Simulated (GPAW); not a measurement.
Computed results, one entry a study.

**Cutoff, mesh and smearing for C/Au(100)**

The cell holds 5 atoms: 4 Au and 1 C. Its edges and angles: a = 2.885 Å, b = 2.885 Å, c = 20.697 Å, α = 90.0°, β = 90.0°, γ = 90.0°. Vacuum lies along c.

* method: GPAW, PAW setups; slab in vacuum (and 1 further level or step)
* program: GPAW 26.7.0
* settings of one run: mode pw, cutoff 500 eV, PBE, k mesh (11, 11), fermi-dirac smearing, smearing width 0.1 eV, nbands 140, dipole on, probe 4.8 Å
* cost: 10 runs, 50 min in all on 1 thread of Arm Neoverse V1, shared host (the runs of this entry)
* notes: The in-plane lattice was kept as typed, which isn’t the functional’s own and leaves some strain; spin-orbit coupling and temperature are left out.
* work function, upper and lower face: 4.391 and 4.990 eV
* dipole along the normal: 0.0274 e Å

With plane waves and PBE the work function is 4.39 eV on the upper face and 4.99 eV on the lower. The two faces differ by 0.60 eV, the step that the slab's dipole makes (e p/(ε0 A) gives 0.60 eV), so the dipole layer is needed.

[Hosts, paths, dates, database ids (printed as entryN), source tags and the programs' standing remarks are cut or masked in the printed files.]
